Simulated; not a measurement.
**One crystal, many levels of theory: AlGaN2 (heterobilayer)**

Aim: the gap of AlGaN2 (heterobilayer) at several levels of theory on one structure, with the time that each takes.

Calculated with an electronic-structure code; density functionals, hybrids and G0W0, plane waves, PAW.

Most raw output is cut from this account.

## Step 1: The structure

The cell holds 4 atoms: 1 Ga, 2 N and 1 Al. Cell: a = 3.143 Å, b = 3.143 Å, c = 30.900 Å, α = 90.0°, β = 90.0°, γ = 120.0°. Regions: layer 1 (GaN-hc), 2 atoms (1 Ga and 1 N); layer 2 (AlN-hc), 2 atoms (1 Al and 1 N). Vacuum lies along c.

The structure was relaxed with PBEsol-D3(BJ). The runs that relaxed it are not among those shown. The Coulomb interaction is cut off across the vacuum.

The logs state that the PAW files were generated under PBE.

## Step 2: PBEsol on the 9×9×1 mesh

Levels along a band path and on the mesh show where this functional puts the band edges.

This step: DFT, PBEsol, plane waves, PAW; PAW set soft_1.

Contents of input.yaml:

```yaml
crystal:
  lattice:
    - [3.1433178892, 0.0, 0.0]
    - [-1.5716589446, 2.7221931442, 0.0]
    - [0.0, 0.0, 30.9]
  atoms:
    - { symbol: Ga, position: [0.3333333333, 0.6666666667, 0.4384455053] }
    - { symbol: "N", position: [0.6666666667, 0.3333333333, 0.4377998544] }
    - { symbol: Al, position: [0.3333333333, 0.6666666667, 0.5618777573] }
    - { symbol: "N", position: [0.6666666667, 0.3333333333, 0.5622001456] }
  periodic: [true, true, false]
kpoints:
  mp_grid: { grid: [9, 9, 1] }
  band_path:
    path:
      - [0, 0, 0]
      - [0.5, 0, 0]
      - [0.3333333333333, 0.3333333333333, 0]
      - [0, 0, 0]
    npoints: 10
hamiltonian:
  xc: pbesol
  pseudopotentials: { kind: paw, paw: { folder: soft_1 }, xc_functional: pbe }
scf:
  occupations: { method: fermi_dirac, width: 0.02 }
  n_extra_bands: 5
output:
  eigenvalues: true
  write_density: true
  write_potential: true
  elf: true
  volumetric_format: npy
```

Started as:

```bash
$ dft run input.yaml --threads 8 --pin off --max-ram 17510MiB --backend cpu --events-out ev --progress --plain --runs-dir out
```

Run time: 2.6 s. Hardware: 8 threads of Arm Neoverse V1, shared host; peak memory 0.63 GiB.

This step gave:

- filled bands: 13
- gap: 2.040 eV
- valence top at: K
- conduction bottom at: Γ
- least direct gap: 2.369 eV
- cell height: 30.90 Å
- thickness between outer atoms: 3.844 Å
- ionisation potential (top face): 5.257 eV
- electron affinity (top face): 3.217 eV

Over mesh and path the gap is 2.040 eV, from k = (0.333, 0.333, 0.000) to k = Γ. The least direct gap found is 2.369 eV, at k = Γ. The program's warnings for this run: xc potential rough in thin density.

## Step 3: PBEsol+SOC on the 9×9×1 mesh

This run has two-component orbitals with spin-orbit coupling.

This step: DFT, PBEsol with spin-orbit coupling, plane waves, PAW; PAW set soft_1.

Contents of input.yaml:

```yaml
crystal:
  lattice:
    - [3.1433178892, 0.0, 0.0]
    - [-1.5716589446, 2.7221931442, 0.0]
    - [0.0, 0.0, 30.9]
  atoms:
    - { symbol: Ga, position: [0.3333333333, 0.6666666667, 0.4384455053] }
    - { symbol: "N", position: [0.6666666667, 0.3333333333, 0.4377998544] }
    - { symbol: Al, position: [0.3333333333, 0.6666666667, 0.5618777573] }
    - { symbol: "N", position: [0.6666666667, 0.3333333333, 0.5622001456] }
  periodic: [true, true, false]
kpoints:
  mp_grid: { grid: [9, 9, 1] }
  band_path:
    path: [[0.0, 0.0, 0.0], [0.5, 0.0, 0.0], [0.3333333333, 0.3333333333, 0.0]]
    npoints: 1
hamiltonian:
  xc: pbesol
  pseudopotentials: { kind: paw_fr, paw: { folder: soft_1 }, xc_functional: pbe }
scf:
  occupations: { method: fixed }
  n_extra_bands: 10
magnetization:
  noncollinear: true
  spin_orbit: true
output:
  eigenvalues: true
```

Wall time 8.7 s (8 threads); peak memory 1.7 GiB.

This step gave:

```
gap                             : 2.038 eV
valence top at                  : K
conduction bottom at            : Γ
least direct gap                : 2.365 eV
cell height                     : 30.90 Å
thickness between outer atoms   : 3.844 Å
ionisation potential (top face) : 5.255 eV
electron affinity (top face)    : 3.217 eV
```

Over mesh and listed points the gap is 2.038 eV, from k = (0.333, 0.333, 0.000) to k = Γ. The least direct gap found is 2.365 eV, at k = Γ. PBEsol+SOC against PBEsol: 2.038 − 2.040 = −0.002 eV, with the same mesh, set of files (read in its fully relativistic form for the spin-orbit run) and cutoff, and both edges at the same k points. The spin-orbit run sees mesh and listed points alone, so its gap is an upper bound: the coupling can move an edge off these points, the more so as this crystal has no centre of inversion, and the change over the zone, its sign included where it is small, is not known.

## Step 4: HSE06 on the 6×6×1 mesh

HSE06 mixes in a quarter of exact exchange at short range.

This step: DFT, HSE06, plane waves, PAW; PAW set soft_1.

input.yaml, the sections that differ from step 3:

```yaml
kpoints:
  mp_grid: { grid: [6, 6, 1] }
  band_path:
    path: [[0.0, 0.0, 0.0], [0.5, 0.0, 0.0], [0.3333333333, 0.3333333333, 0.0]]
    npoints: 1
hamiltonian:
  xc: hse06
  pseudopotentials: { kind: paw, paw: { folder: soft_1 } }
scf:
  occupations: { method: fixed }
  n_extra_bands: 5
# crystal, output: as in step 3
# magnetization: removed
```

The job ended after 31 s (8 threads; peak memory 3.2 GiB).

This step gave:

* gap: 3.231 eV
* valence top at: K
* conduction bottom at: Γ
* least direct gap: 3.528 eV
* ionisation potential (top face): 5.860 eV
* electron affinity (top face): 2.629 eV
* exact-exchange fraction: 0.25

Over mesh and listed points the gap is 3.231 eV, from k = (0.333, 0.333, 0.000) to k = Γ. The least direct gap found is 3.528 eV, at k = Γ. HSE06 against PBEsol: 3.231 − 2.040 = +1.191 eV. The runs also differ in mesh (9×9×1 and 6×6×1), so how much of this comes from the functional alone is not known.

## Step 5: G0W0@PBEsol, 6×6×1 mesh, 389 empty bands, screening to 75 eV, PAW set soft_1 files

G0W0 replaces the xc potential by a self-energy built once from the orbitals of the start. Levels are corrected in the window of bands that the input names, at points of the mesh.

This step: G0W0 on PBEsol, plane waves, PAW; PAW set soft_1.

input.yaml, as its differences from that of step 4:

```diff
@@ -13,12 +13,13 @@
   mp_grid: { grid: [6, 6, 1] }
-  band_path:
-    path: [[0.0, 0.0, 0.0], [0.5, 0.0, 0.0], [0.3333333333, 0.3333333333, 0.0]]
-    npoints: 1
 hamiltonian:
-  xc: hse06
-  pseudopotentials: { kind: paw, paw: { folder: soft_1 } }
+  xc: pbesol
+  pseudopotentials: { kind: paw, paw: { folder: soft_1 }, xc_functional: pbe }
 scf:
   occupations: { method: fixed }
-  n_extra_bands: 5
-output:
-  eigenvalues: true
+  convergence: { dr2_threshold: 1.0e-10 }
+gw:
+  n_empty_bands: 389
+  ecut_chi: 75.0
+  qp_bands: [v2, c2]
+  qp_kpoints: band_edges
+  screening: { model: contour_deformation }
```

Wall time 82 s (8 threads); peak memory 5 GiB.

Numbers from this step:

* bands summed: 402
* plane waves in the screening matrix: 379
* G0W0 gap over the corrected points: 3.789 eV
* k of the valence top: 0.3333, 0.3333, 0
* k of the conduction bottom: 0, 0, 0
* starting gap on the mesh: 2.039 eV
* Z at the valence top: 0.7423
* Z at the conduction bottom: 0.8082
* least direct G0W0 gap over the corrected points: 4.103 eV

Over 6 of 7 irreducible mesh points the G0W0 gap is 3.789 eV, from k = (0.333, 0.333, 0.000) to k = Γ. The PBEsol gap of this run on the mesh is 2.039 eV. The two states that bound the G0W0 gap lie that far apart at the start, so the correction of the gap is 3.789 − 2.039 = +1.750 eV.

## Step 6: Gap and time by level

Each gap is the least one over the points named; times are wall times on shared hosts, not benchmarks. A G0W0 time includes the run's own self-consistent start. Runs with listed points see these and the mesh alone, so an edge that moves elsewhere is missed. Rows marked * are further runs, not shown as steps, whose inputs differ from the G0W0 step on the same start in the columns given; solver thresholds can differ too.

```
       level   mesh       files, cutoff  bands summed, screening                          points  gap (eV)            valence top  conduction bottom  least direct gap (eV)   time
      PBEsol  9×9×1  soft_1 PAW, 420 eV                        -                   mesh and path     2.040  (0.333, 0.333, 0.000)                  Γ                  2.369  2.6 s
  PBEsol+SOC  9×9×1  soft_1 PAW, 420 eV                        -          mesh and listed points     2.038  (0.333, 0.333, 0.000)                  Γ                  2.365  8.7 s
       HSE06  6×6×1  soft_1 PAW, 420 eV                        -          mesh and listed points     3.231  (0.333, 0.333, 0.000)                  Γ                  3.528   31 s
G0W0@PBEsol*  6×6×1  soft_1 PAW, 420 eV               170, 41 eV  6 of 7 irreducible mesh points     3.598  (0.333, 0.333, 0.000)                  Γ                  3.914   17 s
 G0W0@PBEsol  6×6×1  soft_1 PAW, 420 eV               402, 75 eV  6 of 7 irreducible mesh points     3.789  (0.333, 0.333, 0.000)                  Γ                  4.103   82 s
```

## Step 7: Outcome

```json
{
  "PBEsol, over mesh and path": "2.040 eV",
  "PBEsol+SOC, over mesh and listed points": "2.038 eV",
  "HSE06, over mesh and listed points": "3.231 eV",
  "G0W0@PBEsol (402 bands, 6×6×1), over 6 of 7 irreducible mesh points": "3.789 eV",
  "known limits": "finite bands, screening cutoff and k mesh; no spin-orbit coupling in G0W0; d shells not analysed"
}
```

In words: The rows run from 2.038 eV (PBEsol+SOC) to 3.789 eV (G0W0@PBEsol (402 bands, 6×6×1)). They differ in mesh, bands and screening cutoff of G0W0 and the points over which the gap was sought as well as in level, so only pairs that share these are like for like. PBEsol+SOC against PBEsol: 2.038 − 2.040 = −0.002 eV, with the same mesh, set of files (read in its fully relativistic form for the spin-orbit run) and cutoff, and both edges at the same k points. The spin-orbit run sees mesh and listed points alone, so its gap is an upper bound: the coupling can move an edge off these points, the more so as this crystal has no centre of inversion, and the change over the zone, its sign included where it is small, is not known. G0W0@PBEsol (402 bands, 6×6×1) moves the gap of its own start on the mesh by 3.789 − 2.039 = +1.750 eV, between the same two levels. Both edges that PBEsol shows over mesh and path lie at k points where levels were corrected. Levels at other points were not corrected, so a lower G0W0 gap elsewhere in the zone is not ruled out. What spin-orbit coupling does to the G0W0 levels was not computed, so no sum with the G0W0 gap is formed. For G0W0@PBEsol: from 170 bands and 41 eV to 402 bands and 75 eV the gap moves by 3.789 − 3.598 = +0.191 eV; bands and screening cutoff rise together, so their parts are not told apart. Two runs can't test a law of convergence, so the limit is not known. The G0W0 runs are scalar-relativistic. One-shot GW is known to converge slowly in bands for compounds with shallow d shells. The cell holds Ga; the filling of the d shell and its place against the gap were not analysed here. No pair of G0W0 runs that differ in the mesh alone is shown (6×6×1 is a supercell whose nearest images lie 19 Å apart), so the error from the mesh is not known here. G0W0 is shown with one set of atomic data (soft_1 PAW), so the error from the files is not known here.

[Paths, hosts, dates, memory and timing lines, banners, echoed tables and standing remarks are left out of the program output.]

[Logs are printed without paths, hosts, clocks, repeated set-up lines and the standing remarks that a program may print on its own settings, such as how far it seeks lower states.]

[Runs of the session that timed out or met a known fault of the program may be left out.]

[Cells called generated may have been cut or substituted from an entry of the Crystallography Open Database or the Materials Project.]

[Hosts, paths, dates, database ids (printed as entryN), source tags and the programs' standing remarks are cut or masked in the printed files.]
